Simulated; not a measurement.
# Amorphous Hg30Se17S13 (60 atoms) in motion, part 3 of 3

Wanted: a short trajectory of amorphous Hg30Se17S13 (60 atoms) with its pair distributions.

Kohn-Sham DFT, PBE, PAW (set soft_2, large core), plane waves.

The cell: 30 Hg, 17 Se and 13 S. The quench rate of 200 K/ps is orders of magnitude faster than experiment. The network of bonds at the start is that of the classical potential that made the cell. The Brillouin zone is sampled at Γ only, in a cell whose shortest periodic width is 12 Å. No spin–orbit coupling is included.

So far. Step 3 (Dynamics started at 300 K): Over the second half of 400 fs the temperature averages 910 K with swings of 61 K r.m.s. The conserved energy stays within 0.25 meV/atom, peak to peak. From first frame to last Hg has the largest mean square displacement, 0.65 Å² at the end; the farthest move is 1.49 Å. The mean temperature of 910 K lies well off the 300 K of the input: without a thermostat, the energy that the start releases heats the cell.

### Step 5. Single point at the last frame

The last frame is solved again with fuller output, to read the electronic structure of a thermally displaced geometry.

Contents of input.yaml:

```yaml
crystal:
  lattice:
    - [11.9488, 0.0, 0.0]
    - [0.0, 11.9488, 0.0]
    - [0.0, 0.0, 11.9488]
  atoms:
    - { symbol: Hg, position: [0.35056, 0.58476, 0.77374] }
    - { symbol: Hg, position: [0.89302, 0.47046, 0.23759] }
    - { symbol: Hg, position: [0.02355, 0.89756, 0.26184] }
    - { symbol: Hg, position: [0.22837, 0.67987, 0.39286] }
    [... 50 atom lines left out ...]
    - { symbol: S, position: [0.06434, 0.71691, 0.12087] }
    - { symbol: S, position: [0.87339, 0.67989, 0.10065] }
    - { symbol: S, position: [0.18019, 0.49298, 0.21675] }
    - { symbol: S, position: [0.01929, 0.31912, 0.1638] }
    - { symbol: S, position: [0.02784, 0.60967, 0.42227] }
    - { symbol: S, position: [0.55426, 0.94347, 0.06968] }
kpoints:
  mp_grid: { grid: [1, 1, 1] }
hamiltonian:
  xc: pbe
  pseudopotentials: { kind: paw, core: large }
scf:
  occupations: { method: gaussian, width: 0.025 }
output:
  forces: true
  stress: true
  populations: true
  dos:
    method: { smearing: { sigma: 0.08 } }
    de: 0.1
    projected: { site_lists: { Hg: [Hg], S: [S], Se: [Se] } }
  eigenvalues: true
  write_density: true
  write_potential: true
  volumetric_format: npy
```

On the command line:

```console
$ dft run input.yaml --threads 4 --pin off --max-ram 8192MiB --backend cpu --events-out ev --progress --plain --runs-dir out
```

Numbers of over 12 decimals in the logs are rounded to 6 here.

The log of the run:

```text
[...]
Crystal: 60 atoms, lattice volume = 1705.976 Å³
Basis set: ecut = 420 eV, 33371 PW (Γ), exchange–correlation on 160×160×160 points (8 copies of the dense FFT grid, shifted against one another)
Bands: 330, of which v1, the nominal top of the filled ones, is band 270 counted from 1 (269 counted from 0)
Symmetry: 1 space group operations
[...]
k-points: 1
[...]
SCF iter   1: F=—  HF=-385817.097201 eV  |F-HF|=—  |Δ(HF+E_count)|=         —  Δρ=2.30e-2  dr2=2.04e1  ethr=3.10e-3  ⟨swp⟩=7.0  Hψ=1469  notcnv=0  defer=24
[...]
SCF iter  15: F=-385813.041756 eV  HF=-385813.041756 eV  |F-HF|=7.28e-9  |Δ(HF+E_count)|=   4.81e-8  Δρ=5.97e-7  dr2=1.69e-8  ethr=1.85e-11  ⟨swp⟩=10.0  Hψ=2437  notcnv=0
SCF 1 converged in 15 iterations: F = -385813.041756 eV  dr2 = 1.69e-8
[...]
SCF converged after 15 iterations
Free energy (F): -385813.041756 eV
[...]
Internal energy: -385813.041756 eV  (E = F + TS)
E sigma→0 (E₀):  -385813.041756 eV
Fermi energy:    6.211504 eV
[...]
--- Forces (eV/Å), atoms counted from 1 ---
  atom   1  Hg    -0.24383938    -0.69222425    -0.66269887
  atom   2  Hg     0.01332447     0.70199263     0.05170837
  atom   3  Hg     0.25354813     0.51183148    -0.34024072
  atom   4  Hg     0.18578652     0.29122529    -0.27985619
  atom   5  Hg    -0.06462752     0.02744318     0.07840965
  atom   6  Hg    -0.69190593     0.12138974     0.25239216
  atom   7  Hg     0.23610536    -0.49541789    -0.45114943
  atom   8  Hg    -0.10399692    -0.12725797    -0.03577999
  atom   9  Hg    -0.34052833     0.52748990    -0.27128697
  atom  10  Hg    -0.05897254     0.22835611    -0.31490477
  atom  11  Hg    -0.64558333    -0.73992647    -0.26747188
  atom  12  Hg     0.27824106     0.29308771     0.43418007
  atom  13  Hg    -0.23328476    -0.14343781     0.13128599
  atom  14  Hg    -0.33204069    -0.11445811    -0.14189293
[...]
atom  59  S     -0.16071691    -0.59409816     0.03389177
  atom  60  S      1.25388754    -0.20784003     0.77783718
  max |Σ_I F_I| component: 7.36e-6 eV/Å
--- Stress (GPa, compression-positive) ---
       -0.235949      -0.836312      -0.067579
       -0.836312       0.502150      -0.111025
       -0.067579      -0.111025       0.307704
  P = ⅓ Tr σ = 0.1913 GPa (1.913 kbar)
--- Band table (eV) ---
[...]
--- Löwdin populations: 60 sites ---
  site symbol       q [e]
     0     Hg     10.9688
     1     Hg     11.2095
     2     Hg     11.3857
[...]
59      S      6.7742
  spilling = 0.010268 (of n_electrons = 540.000000)
```

The job ended after 25 s (4 threads of Arm Neoverse V2, shared host; peak memory 1.8 GiB).

The run gave:

```yaml
free_energy: -385813.0418 eV
free_energy_per_atom: -6430.2174 eV/atom
scf_cycles: 15
pressure: 0.1913 GPa
r_m_s_force_component: 0.6183 eV/Å
longest_force: 2.512 eV/Å
fermi_energy: 6.212 eV
spacing_of_highest_filled_and_lowest_empty_level: 0.3574 eV
spilling_of_the_projection: 0.01027
```

Length of the force by element:

| element | coordination | atoms | mean length of the force (eV/Å) | spread | least | most |
| --- | --- | --- | --- | --- | --- | --- |
| Hg | all | 30 | 0.729 | 0.487 | 0.105 | 2.19 |
| S | all | 13 | 1.33 | 0.595 | 0.448 | 2.51 |
| Se | all | 17 | 0.936 | 0.426 | 0.235 | 1.65 |

Löwdin charges by element (they lack the spilled electrons, 0.092 e an atom on average):

| element | coordination | atoms | mean charge (e) | spread | least | most |
| --- | --- | --- | --- | --- | --- | --- |
| Hg | all | 30 | 0.836 | 0.183 | 0.240 | 1.05 |
| S | all | 13 | -0.643 | 0.182 | -0.941 | -0.322 |
| Se | all | 17 | -0.657 | 0.197 | -0.942 | -0.253 |

States in the cell by windows of 1 eV, zero at the Fermi level; the larger projections on atomic orbitals stand beside the total:

| from (eV) | to (eV) | total | Hg d | Se p | S p | Hg s | Se s | S s |
| --- | --- | --- | --- | --- | --- | --- | --- | --- |
| -15 | -14 | 5.2 | 0.1 | 0.2 | 0.1 | 0.3 | 3.4 | 1.1 |
| -14 | -13 | 19.2 | 1.1 | 0.2 | 0.3 | 1.6 | 7.1 | 9.0 |
| -13 | -12 | 27.9 | 1.4 | 0.4 | 0.1 | 1.2 | 17.2 | 7.4 |
| -12 | -11 | 7.8 | 0.4 | 0.1 | 0.3 | 0.3 | 2.2 | 4.5 |
| -11 | -9 | 0.0 | 0.0 | 0.0 | 0.0 | 0.0 | 0.0 | 0.0 |
| -9 | -8 | 2.0 | 1.4 | 0.1 | 0.4 | 0.1 | 0.0 | 0.0 |
| -8 | -7 | 86.0 | 74.8 | 4.0 | 4.2 | 2.0 | 0.4 | 0.5 |
| -7 | -6 | 200.2 | 189.8 | 3.8 | 2.8 | 1.9 | 0.9 | 0.9 |
| -6 | -5 | 27.0 | 15.2 | 3.3 | 2.2 | 5.5 | 0.3 | 0.3 |
| -5 | -4 | 31.3 | 5.1 | 8.3 | 6.6 | 9.7 | 0.6 | 0.6 |
| -4 | -3 | 29.6 | 2.6 | 10.3 | 9.1 | 6.1 | 0.5 | 0.4 |
| -3 | -2 | 38.0 | 2.6 | 16.4 | 14.2 | 3.0 | 0.3 | 0.2 |
| -2 | -1 | 41.8 | 2.4 | 21.3 | 13.9 | 2.2 | 0.2 | 0.2 |
| -1 | 0 | 24.2 | 1.1 | 11.6 | 6.9 | 3.2 | 0.2 | 0.1 |
| 0 | 1 | 19.3 | 0.5 | 6.3 | 4.8 | 5.6 | 0.2 | 0.2 |
| 1 | 2 | 29.9 | 0.6 | 8.2 | 7.2 | 9.8 | 0.3 | 0.3 |
| 2 | 3 | 18.3 | 0.2 | 3.4 | 2.0 | 4.2 | 0.1 | 0.1 |
| 3 | 4 | 23.9 | 0.1 | 1.2 | 0.7 | 1.1 | 0.0 | 0.0 |

The curve was stored every 0.100 eV, coarse against its broadening of 0.08 eV, so these counts are rough.

The levels nearest the highest filled one (over half full), pooled over k-points and spins:

| level less the highest filled one (eV) | occupation |
| --- | --- |
| -0.295 | 2 |
| -0.266 | 2 |
| -0.216 | 2 |
| -0.178 | 2 |
| -0.0074 | 2 |
| 0 | 2 |
| 0.357 | 0 |
| 0.396 | 0 |
| 0.443 | 0 |
| 0.576 | 0 |
| 0.628 | 0 |
| 0.865 | 0 |

Electrostatic potential energy in the ac plane at fractional y = 0.695, with atoms of Hg and Se and S within 0.2 Å of it. With pseudopotentials it is smooth inside the atoms' cores, unlike the true potential.

Ten even steps from '0' (-45 eV) to '9' (11 eV), each cell a mean:
```
9862013799720003899999999999999999
9840001699830004899999999999999999
9851002799985468999999999999999999
9987567999999999999999999999999999
9999888999999999999999999999999999
9998534799999999999999999999999999
9985000179999999999999999888999999
9985000179999999999999998777899999
9998533699999999999999998767899999
9999989999999999988899999888999999
9999999999999999877889999999999999
9999999999999999877899999999999999
9999987657899999998999999999999999
8889962002699999999999999999999999
9899850000489999999999754589999999
9999973113799999999998423258999999
9999998778999999999998522269999999
9999999999999988899999866789999999
9999999999998621258999999999999999
8656899999998300027999999999888899
5222589999998410038999999998422478
5222689999999865689999999996232268
8767899999998888999999999998533589
9988778999973237999999999999988999
```
Columns run along a (11.9 Å; values clipped at the 3rd and 97th percentile), rows up along c (11.9 Å). Atoms in or near the plane, at fractional coordinates: Hg at (0.23, 0.39), Hg at (0.13, 0.92), Se at (0.39, 0.96), Se at (0.16, 0.70), S at (0.71, 0.33), S at (0.87, 0.10).

Valence density in the ac plane at fractional y = 0.695, with atoms of Hg and Se and S within 0.2 Å of it. It is the smooth field of the valence electrons, not physical close to the nuclei.

Values in e/Å³, 13 rows by 16 columns, each cell a mean:
```
0.2 2.1 3.1 0.9 0.3 0.7 0.4 0.6 0.1 0.0 0.0 0.0 0.0 0.1 0.0 0.0
0.2 1.5 2.3 0.6 0.2 0.4 0.5 0.2 0.0 0.0 0.0 0.0 0.0 0.1 0.0 0.0
0.0 0.2 0.5 0.3 0.1 0.2 0.1 0.1 0.1 0.1 0.1 0.1 0.2 0.2 0.1 0.0
0.1 0.5 0.5 0.7 0.2 0.1 0.1 0.0 0.1 0.2 0.1 0.2 0.4 0.2 0.1 0.0
0.1 0.4 0.6 0.6 0.1 0.0 0.0 0.1 0.1 0.2 0.1 0.4 0.6 0.2 0.0 0.0
0.0 0.1 0.1 0.1 0.0 0.0 0.0 0.2 0.5 0.3 0.1 0.1 0.2 0.1 0.0 0.0
0.2 0.1 0.1 0.5 0.3 0.1 0.0 0.2 0.4 0.2 0.1 0.0 0.0 0.0 0.1 0.1
0.4 0.3 0.8 3.2 2.3 0.3 0.0 0.1 0.1 0.1 0.3 0.5 0.3 0.1 0.1 0.3
0.1 0.1 0.5 2.0 1.3 0.2 0.1 0.1 0.1 0.1 0.7 0.8 0.8 0.1 0.0 0.1
0.1 0.1 0.1 0.1 0.1 0.1 0.4 0.7 0.2 0.1 0.4 0.6 0.4 0.1 0.0 0.0
0.5 0.7 0.2 0.0 0.0 0.2 1.9 3.4 1.1 0.2 0.1 0.1 0.1 0.4 0.5 0.2
0.9 0.9 0.4 0.0 0.0 0.1 0.9 1.7 0.5 0.1 0.0 0.0 0.2 0.9 0.9 0.6
0.3 0.6 0.4 0.1 0.1 0.4 0.6 0.3 0.1 0.0 0.0 0.0 0.1 0.5 0.6 0.2
```
Columns run along a (11.9 Å), rows up along c (11.9 Å). Atoms in or near the plane, at fractional coordinates: Hg at (0.23, 0.39), Hg at (0.13, 0.92), Se at (0.39, 0.96), Se at (0.16, 0.70), S at (0.71, 0.33), S at (0.87, 0.10).

Mean Löwdin charges: Hg +0.84, S -0.64, Se -0.66 e (they miss 1.0 % of the electrons, so they add up to more than the cell's charge).

The surroundings of Hg9, picked at random, nearest first, numbered as they follow in the input and with coordinates relative to it.

| atom | x | y | z | distance (Å) | bonds | Löwdin charge (e) | Fx | Fy | Fz (eV/Å) |
| --- | --- | --- | --- | --- | --- | --- | --- | --- | --- |
| Hg9 | 0.00 | 0.00 | 0.00 | 0.00 | 3 | 1.05 | -0.34 | 0.53 | -0.27 |
| S60 | 1.35 | 0.49 | 1.88 | 2.36 | 3 | -0.77 | 1.25 | -0.21 | 0.78 |
| Se46 | -0.47 | -0.36 | -2.45 | 2.52 | 3 | -0.64 | -0.52 | 0.77 | -0.35 |
| Se36 | -0.67 | -2.47 | 0.52 | 2.62 | 4 | -0.94 | -0.72 | -0.47 | 1.24 |
| Hg12 | -2.08 | 1.73 | 1.21 | 2.96 | 2 | 0.50 | 0.28 | 0.29 | 0.43 |
| Hg18 | 1.99 | -1.10 | -2.63 | 3.47 | 4 | 0.94 | 0.08 | 0.36 | -0.14 |
| Hg7 | 0.13 | 2.34 | -2.66 | 3.54 | 4 | 0.92 | 0.24 | -0.50 | -0.45 |
| Hg15 | 3.81 | -0.58 | 1.34 | 4.09 | 3 | 0.74 | -0.08 | 0.12 | 0.15 |

The column of bonds counts only the pairs Hg-Se within 3.23 Å, Hg-S within 3.15 Å, Se-Se within 2.71 Å, S-S within 2.37 Å; other neighbours, such as metal atoms beside each other in a compound, aren't counted, and periodic images can show an atom twice.

### Step 6. Summary of results

* mean temperature, second half: 910.3 K
* temperature swing, second half: 60.58 K
* slope of the conserved energy against time, by least squares: -0.0994 meV/atom/ps
* free energy per atom: -6430.2174 eV/atom
* pressure: 0.1913 GPa
* r.m.s. force component: 0.6183 eV/Å
* gap (highest filled to lowest empty level): 0.3574 eV
* wall time of the 3 DFT runs: 27 min

Over the second half of 400 fs the temperature averages 910 K with swings of 61 K r.m.s. The conserved energy stays within 0.25 meV/atom, peak to peak. The mean temperature of 910 K lies well off the 300 K of the input: without a thermostat, the energy that the start releases heats the cell. The run spans 0.40 ps, too short for its means to be equilibrium values. Between filled and empty levels lie 0.357 eV (at Γ alone); a semilocal functional tends to put such gaps too low. In a disordered cell it changes from sample to sample, and tail or defect levels can set it.

Caveats: The pressure of a single frame lacks the kinetic term, about 0.44 GPa here.

[Logs are printed without paths, hosts, clocks, repeated set-up lines and the standing remarks that a program may print on its own settings, such as how far it seeks lower states.]

[Hosts, paths, dates, database ids (printed as entryN), source tags and the programs' standing remarks are cut or masked in the printed files.]
